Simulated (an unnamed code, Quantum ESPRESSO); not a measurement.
# Ir chain with one C atom in line: ballistic transmission, part 3 of 4

Aim: the zero-bias transmission with pwcond for this junction: Ir chain with one C atom in line.

Quantum ESPRESSO 7.5; plane-wave DFT, PBE, GBRV ultrasoft pseudopotentials; cross-check by the unnamed code with PAW datasets.

So far. Step 3 (The open system): The run is unpolarised; a magnetic state was not tried, may lie lower and would change T. Step 3 (The open system): At no point does T exceed the number of channels. That doesn't clear the run: at some energies its lead has fewer channels than the second code's.

## Step 4: The open system, with nz1 = 11

Level of this step: transmission by pwcond, lead and junction from one cell; plane-wave DFT, PBE, GBRV ultrasoft pseudopotentials (Quantum ESPRESSO).

A sensitivity test on the input.

File cond.w.in:

```
&inputcond
  outdir = './out'
  prefixt = 'scf'
  tran_file = 'cond.w.dat'
  bdl = 0.6133333333
  bds = 4.4556000000
  ikind = 1
  ewind = 4.0
  epsproj = 1e-05
  nz1 = 11
  energy0 = 2.0
  denergy = -0.1
/
1
  0.00000000 0.00000000 1.00000000
41
```

Run with:

```sh
$ OMP_NUM_THREADS=1 mpirun -n 4 pwcond.x -in cond.w.in > cond.w.out
```

Output:

```text
[banner, memory and clock lines left out]
Program PWCOND v.7.5 starts
[citation notice left out]

[...]
./out/scf.save/

[...]
negative rho (up, down):  4.524E+00 0.000E+00
     Reading collected, re-writing distributed wavefunctions

===== INPUT FILE containing all the regions =====

     GEOMETRY:

     lattice parameter (alat)  =      14.1729  a.u.
     the volume                =   12684.8865 (a.u.)^3
     the cross section         =     200.8724 (a.u.)^2
     l of the unit cell        =       4.4556 (alat)
     number of atoms/cell      =           15
     number of atomic types    =            2

     crystal axes: (cart. coord. in units of alat)
               a(1) = (  1.0000  0.0000  0.0000 )
               a(2) = (  0.0000  1.0000  0.0000 )
               a(3) = (  0.0000  0.0000  4.4556 )

   Cartesian axes

     site n.     atom                  positions (alat units)
          1        Ir     tau(  1)=(  0.5000  0.5000  4.4556  )
          2        Ir     tau(  2)=(  0.5000  0.5000  0.3067  )
          3        Ir     tau(  3)=(  0.5000  0.5000  0.6133  )
          4        Ir     tau(  4)=(  0.5000  0.5000  0.9200  )
          5        Ir     tau(  5)=(  0.5000  0.5000  1.2267  )
          6        Ir     tau(  6)=(  0.5000  0.5000  1.5333  )
          7        Ir     tau(  7)=(  0.5000  0.5000  1.8400  )
          8        C      tau(  8)=(  0.5000  0.5000  2.0745  )
          9        Ir     tau(  9)=(  0.5000  0.5000  2.3089  )
         10        Ir     tau( 10)=(  0.5000  0.5000  2.6156  )
         11        Ir     tau( 11)=(  0.5000  0.5000  2.9223  )
         12        Ir     tau( 12)=(  0.5000  0.5000  3.2289  )
         13        Ir     tau( 13)=(  0.5000  0.5000  3.5356  )
         14        Ir     tau( 14)=(  0.5000  0.5000  3.8423  )
         15        Ir     tau( 15)=(  0.5000  0.5000  4.1489  )

     nr1s                      =           54
     nr2s                      =           54
     nr3s                      =          240
     nr1sx                     =           54
     nr2sx                     =           54
     nr3sx                     =          240
     nr1                       =           60
     nr2                       =           60
     nr3                       =          270
     nr1x                      =           60
     nr2x                      =           60
     nr3x                      =          270

 _______________________________
  Radii of nonlocal spheres:

     type       ibeta     ang. mom.          radius (alat units)
       Ir         1         0                    0.1805
       Ir         2         0                    0.1805
       Ir         3         1                    0.1805
       Ir         4         1                    0.1805
       Ir         5         1                    0.1805
       Ir         6         2                    0.1805
       Ir         7         2                    0.1805
       C          1         0                    0.0930
       C          2         0                    0.0930
       C          3         1                    0.0930
       C          4         1                    0.0930
----- General information -----

--- T calc. with identical leads (ikind=1) ---

     nrx                       =           54
     nry                       =           54
     nz1                       =           11

     energy0               =         2.0E+00
     denergy               =        -1.0E-01
     nenergy               =         41
     ecut2d                =         3.4E+01
     ewind                 =         4.0E+00
     epsproj               =         1.0E-05

     number of k_|| points=    1
                       cryst. coord.
        k(    1) = (   0.0000000   0.0000000), wk =   1.0000000
----- Information about left/right lead -----

     nocros                   =           21
     noins                    =           21
     norb                     =           63
     norbf                    =          281
     nrz                      =           33

      iorb      type   ibeta   ang. mom.   m       position (alat)
        1        1       1        0        1   taunew(   1)=(  0.5000  0.5000  0.0000)
        2        1       2        0        1   taunew(   2)=(  0.5000  0.5000  0.0000)
[...]
63        1       7        2        5   taunew(  63)=(  0.5000  0.5000  0.6133)
    k slab    z(k)  z(k+1)     crossing(iorb=1,norb)
    1   0.0000 0.0186 0.0186   111111111111111111111000000000000000000000000000000000000000000
    2   0.0186 0.0372 0.0186   111111111111111111111000000000000000000000000000000000000000000
[...]
33   0.5947 0.6133 0.0186   000000000000000000000000000000000000000000111111111111111111111
----- Information about scattering region -----

     noins                    =          239
     norb                     =          281
     norbf                    =          281
     nrz                      =          207

      iorb      type   ibeta   ang. mom.   m       position (alat)
        1        1       1        0        1   taunew(   1)=(  0.5000  0.5000  0.0000)
        2        1       2        0        1   taunew(   2)=(  0.5000  0.5000  0.0000)
[...]
281        1       7        2        5   taunew( 281)=(  0.5000  0.5000  3.8423)
 ngper, shell number =          545          70
 ngper, n2d =          545         154
---  E-Ef =    2.0000000  k =    0.0000000   0.0000000
---  ie =          1  ik =          1
 Nchannels of the left tip =            3
 Right moving states:
   k1(2pi/a)   k2(2pi/a)   E-Ef (eV)
  -0.0301519   0.0000009   2.0000000
  -0.0301519   0.0000009   2.0000000
  -0.2854660   0.0000131   2.0000000
 Left moving states:
   k1(2pi/a)   k2(2pi/a)   E-Ef (eV)
   0.0301518   0.0000009   2.0000000
   0.0301518   0.0000009   2.0000000
   0.2854660   0.0000131   2.0000000

 to transmit
 Band j to band i transmissions and reflections:
    j         i     |T_ij|^2    |R_ij|^2

    1 -->     1     0.10263     0.89737
    1 -->     2     0.00000     0.00000
    1 -->     3     0.00000     0.00000
   Total T_j, R_j =    0.10263  0.89737

    2 -->     1     0.00000     0.00000
    2 -->     2     0.10263     0.89737
    2 -->     3     0.00000     0.00000
   Total T_j, R_j =    0.10263  0.89737

    3 -->     1     0.00000     0.00000
    3 -->     2     0.00000     0.00000
    3 -->     3     0.72026     0.27975
   Total T_j, R_j =    0.72026  0.27975

E-Ef(ev), T(x2 spins) =    2.0000000   1.8510280
---  E-Ef =    1.9000000  k =    0.0000000   0.0000000
---  ie =          2  ik =          1
 Nchannels of the left tip =            3
 Right moving states:
   k1(2pi/a)   k2(2pi/a)   E-Ef (eV)
  -0.0525372   0.0000009   1.9000000
  -0.0525372   0.0000009   1.9000000
  -0.2910866   0.0000133   1.9000000
 Left moving states:
   k1(2pi/a)   k2(2pi/a)   E-Ef (eV)
   0.0525372   0.0000009   1.9000000
   0.0525372   0.0000009   1.9000000
   0.2910866   0.0000132   1.9000000

 to transmit
 Band j to band i transmissions and reflections:
    j         i     |T_ij|^2    |R_ij|^2

    1 -->     1     0.25493     0.74507
    1 -->     2     0.00000     0.00000
    1 -->     3     0.00000     0.00000
   Total T_j, R_j =    0.25493  0.74507

    2 -->     1     0.00000     0.00000
    2 -->     2     0.25493     0.74507
    2 -->     3     0.00000     0.00000
   Total T_j, R_j =    0.25493  0.74507

    3 -->     1     0.00000     0.00000
    3 -->     2     0.00000     0.00000
    3 -->     3     0.73415     0.26585
   Total T_j, R_j =    0.73415  0.26585

E-Ef(ev), T(x2 spins) =    1.9000000   2.4880198
---  E-Ef =    1.8000000  k =    0.0000000   0.0000000
---  ie =          3  ik =          1
 Nchannels of the left tip =            3
 Right moving states:
   k1(2pi/a)   k2(2pi/a)   E-Ef (eV)
  -0.0695422   0.0000009   1.8000000
  -0.0695422   0.0000009   1.8000000
  -0.2967181   0.0000134   1.8000000
 Left moving states:
   k1(2pi/a)   k2(2pi/a)   E-Ef (eV)
   0.0695422   0.0000009   1.8000000
   0.0695422   0.0000009   1.8000000
   0.2967181   0.0000134   1.8000000

 to transmit
 Band j to band i transmissions and reflections:
    j         i     |T_ij|^2    |R_ij|^2

    1 -->     1     0.37189     0.62811
    1 -->     2     0.00000     0.00000
    1 -->     3     0.00000     0.00000
   Total T_j, R_j =    0.37189  0.62811

    2 -->     1     0.00000     0.00000
    2 -->     2     0.37189     0.62811
    2 -->     3     0.00000     0.00000
   Total T_j, R_j =    0.37189  0.62811

    3 -->     1     0.00000     0.00000
    3 -->     2     0.00000     0.00000
    3 -->     3     0.75029     0.24971
   Total T_j, R_j =    0.75029  0.24971

E-Ef(ev), T(x2 spins) =    1.8000000   2.9881227
[... further energies and points left out ...]
---  E-Ef =   -1.8000000  k =    0.0000000   0.0000000
---  ie =         39  ik =          1
 Nchannels of the left tip =            4
 Right moving states:
   k1(2pi/a)   k2(2pi/a)   E-Ef (eV)
   0.1692422   0.0000087  -1.8000000
  -0.4697774   0.0000058  -1.8000000
  -0.4741350   0.0000004  -1.8000000
  -0.4741350   0.0000004  -1.8000000
 Left moving states:
   k1(2pi/a)   k2(2pi/a)   E-Ef (eV)
  -0.1692422   0.0000088  -1.8000000
   0.4697774   0.0000058  -1.8000000
   0.4741350   0.0000004  -1.8000000
   0.4741350   0.0000004  -1.8000000

 to transmit
 Band j to band i transmissions and reflections:
    j         i     |T_ij|^2    |R_ij|^2

    1 -->     1     0.00834     0.92898
    1 -->     2     0.04312     0.01955
    1 -->     3     0.00000     0.00000
    1 -->     4     0.00000     0.00000
   Total T_j, R_j =    0.05146  0.94854

    2 -->     1     0.04621     0.01956
    2 -->     2     0.62467     0.30956
    2 -->     3     0.00000     0.00000
    2 -->     4     0.00000     0.00000
   Total T_j, R_j =    0.67088  0.32912

    3 -->     1     0.00000     0.00000
    3 -->     2     0.00000     0.00000
    3 -->     3     0.99114     0.00000
    3 -->     4     0.00000     0.00886
   Total T_j, R_j =    0.99114  0.00886

    4 -->     1     0.00000     0.00000
    4 -->     2     0.00000     0.00000
    4 -->     3     0.00000     0.00886
    4 -->     4     0.99114     0.00000
   Total T_j, R_j =    0.99114  0.00886

E-Ef(ev), T(x2 spins) =   -1.8000000   5.4092544
---  E-Ef =   -1.9000000  k =    0.0000000   0.0000000
---  ie =         40  ik =          1
 Nchannels of the left tip =            4
 Right moving states:
   k1(2pi/a)   k2(2pi/a)   E-Ef (eV)
   0.1014316   0.0000084  -1.9000000
  -0.4760129   0.0000061  -1.9000000
  -0.4860231   0.0000004  -1.9000000
  -0.4860231   0.0000004  -1.9000000
 Left moving states:
   k1(2pi/a)   k2(2pi/a)   E-Ef (eV)
  -0.1014316   0.0000085  -1.9000000
   0.4760129   0.0000062  -1.9000000
   0.4860231   0.0000004  -1.9000000
   0.4860231   0.0000004  -1.9000000

 to transmit
 Band j to band i transmissions and reflections:
    j         i     |T_ij|^2    |R_ij|^2

    1 -->     1     0.00233     0.96303
    1 -->     2     0.02515     0.00949
    1 -->     3     0.00000     0.00000
    1 -->     4     0.00000     0.00000
   Total T_j, R_j =    0.02748  0.97252

    2 -->     1     0.02062     0.00950
    2 -->     2     0.62901     0.34087
    2 -->     3     0.00000     0.00000
    2 -->     4     0.00000     0.00000
   Total T_j, R_j =    0.64963  0.35037

    3 -->     1     0.00000     0.00000
    3 -->     2     0.00000     0.00000
    3 -->     3     0.99370     0.00000
    3 -->     4     0.00000     0.00630
   Total T_j, R_j =    0.99370  0.00630

    4 -->     1     0.00000     0.00000
    4 -->     2     0.00000     0.00000
    4 -->     3     0.00000     0.00630
    4 -->     4     0.99370     0.00000
   Total T_j, R_j =    0.99370  0.00630

E-Ef(ev), T(x2 spins) =   -1.9000000   5.3290358
---  E-Ef =   -2.0000000  k =    0.0000000   0.0000000
---  ie =         41  ik =          1
 Nchannels of the left tip =            3
 Right moving states:
   k1(2pi/a)   k2(2pi/a)   E-Ef (eV)
  -0.4822203   0.0000064  -2.0000000
  -0.4982135   0.0000004  -2.0000000
  -0.4982135   0.0000004  -2.0000000
 Left moving states:
   k1(2pi/a)   k2(2pi/a)   E-Ef (eV)
   0.4822203   0.0000064  -2.0000000
   0.4982135   0.0000004  -2.0000000
   0.4982135   0.0000004  -2.0000000

 to transmit
 Band j to band i transmissions and reflections:
    j         i     |T_ij|^2    |R_ij|^2

    1 -->     1     0.62629     0.37371
    1 -->     2     0.00000     0.00000
    1 -->     3     0.00000     0.00000
   Total T_j, R_j =    0.62629  0.37371

    2 -->     1     0.00000     0.00000
    2 -->     2     0.88129     0.00001
    2 -->     3     0.00000     0.11870
   Total T_j, R_j =    0.88129  0.11871

    3 -->     1     0.00000     0.00000
    3 -->     2     0.00000     0.11870
    3 -->     3     0.88129     0.00001
   Total T_j, R_j =    0.88129  0.11871

E-Ef(ev), T(x2 spins) =   -2.0000000   4.7777364
   T_tot     2.00000      0.18510E+01
   T_tot     1.90000      0.24880E+01
   T_tot     1.80000      0.29881E+01
   T_tot     1.70000      0.33902E+01
   T_tot     1.60000      0.37219E+01
   T_tot     1.50000      0.40048E+01
   T_tot     1.40000      0.42556E+01
   T_tot     1.30000      0.44875E+01
   T_tot     1.20000      0.47093E+01
   T_tot     1.10000      0.49239E+01
   T_tot     1.00000      0.51132E+01
   T_tot     0.90000      0.52011E+01
   T_tot     0.80000      0.53211E+01
   T_tot     0.70000      0.54197E+01
   T_tot     0.60000      0.55049E+01
   T_tot     0.50000      0.55772E+01
   T_tot     0.40000      0.56345E+01
   T_tot     0.30000      0.56787E+01
   T_tot     0.20000      0.57141E+01
   T_tot     0.10000      0.57435E+01
   T_tot    -0.00000      0.65823E+01
   T_tot    -0.10000      0.65451E+01
   T_tot    -0.20000      0.60882E+01
   T_tot    -0.30000      0.59808E+01
   T_tot    -0.40000      0.59313E+01
   T_tot    -0.50000      0.58868E+01
   T_tot    -0.60000      0.58738E+01
   T_tot    -0.70000      0.58478E+01
   T_tot    -0.80000      0.58261E+01
   T_tot    -0.90000      0.57829E+01
   T_tot    -1.00000      0.57480E+01
   T_tot    -1.10000      0.56768E+01
   T_tot    -1.20000      0.56295E+01
   T_tot    -1.30000      0.55944E+01
   T_tot    -1.40000      0.55728E+01
   T_tot    -1.50000      0.55503E+01
   T_tot    -1.60000      0.55113E+01
   T_tot    -1.70000      0.54616E+01
   T_tot    -1.80000      0.54093E+01
   T_tot    -1.90000      0.53290E+01
   T_tot    -2.00000      0.47777E+01

[...]
```

Beside the run it was changed from:

```tsv
quantity	this run	unchanged run	difference
transmission at the Fermi level, one spin	3.291	3.290	0.0013
lead channels at the Fermi level, one spin	6	6	0
```

Over all energies T moves by up to 0.18, at -2 eV.

The physical values in this table stay within 0.05 %.

(Continued in part 4 of 4.)

[Logs are printed without paths, hosts, clocks, repeated set-up lines and the standing remarks that a program may print on its own settings, such as how far it seeks lower states.]

[Hosts, paths, dates, database ids (printed as entryN), source tags and the programs' standing remarks are cut or masked in the printed files.]

[Maps of the electrostatic potential energy from the unnamed code leave out the sawtooth potential of an applied field or a dipole correction, so their vacuum need not be flat; planar profiles and work functions include it.]
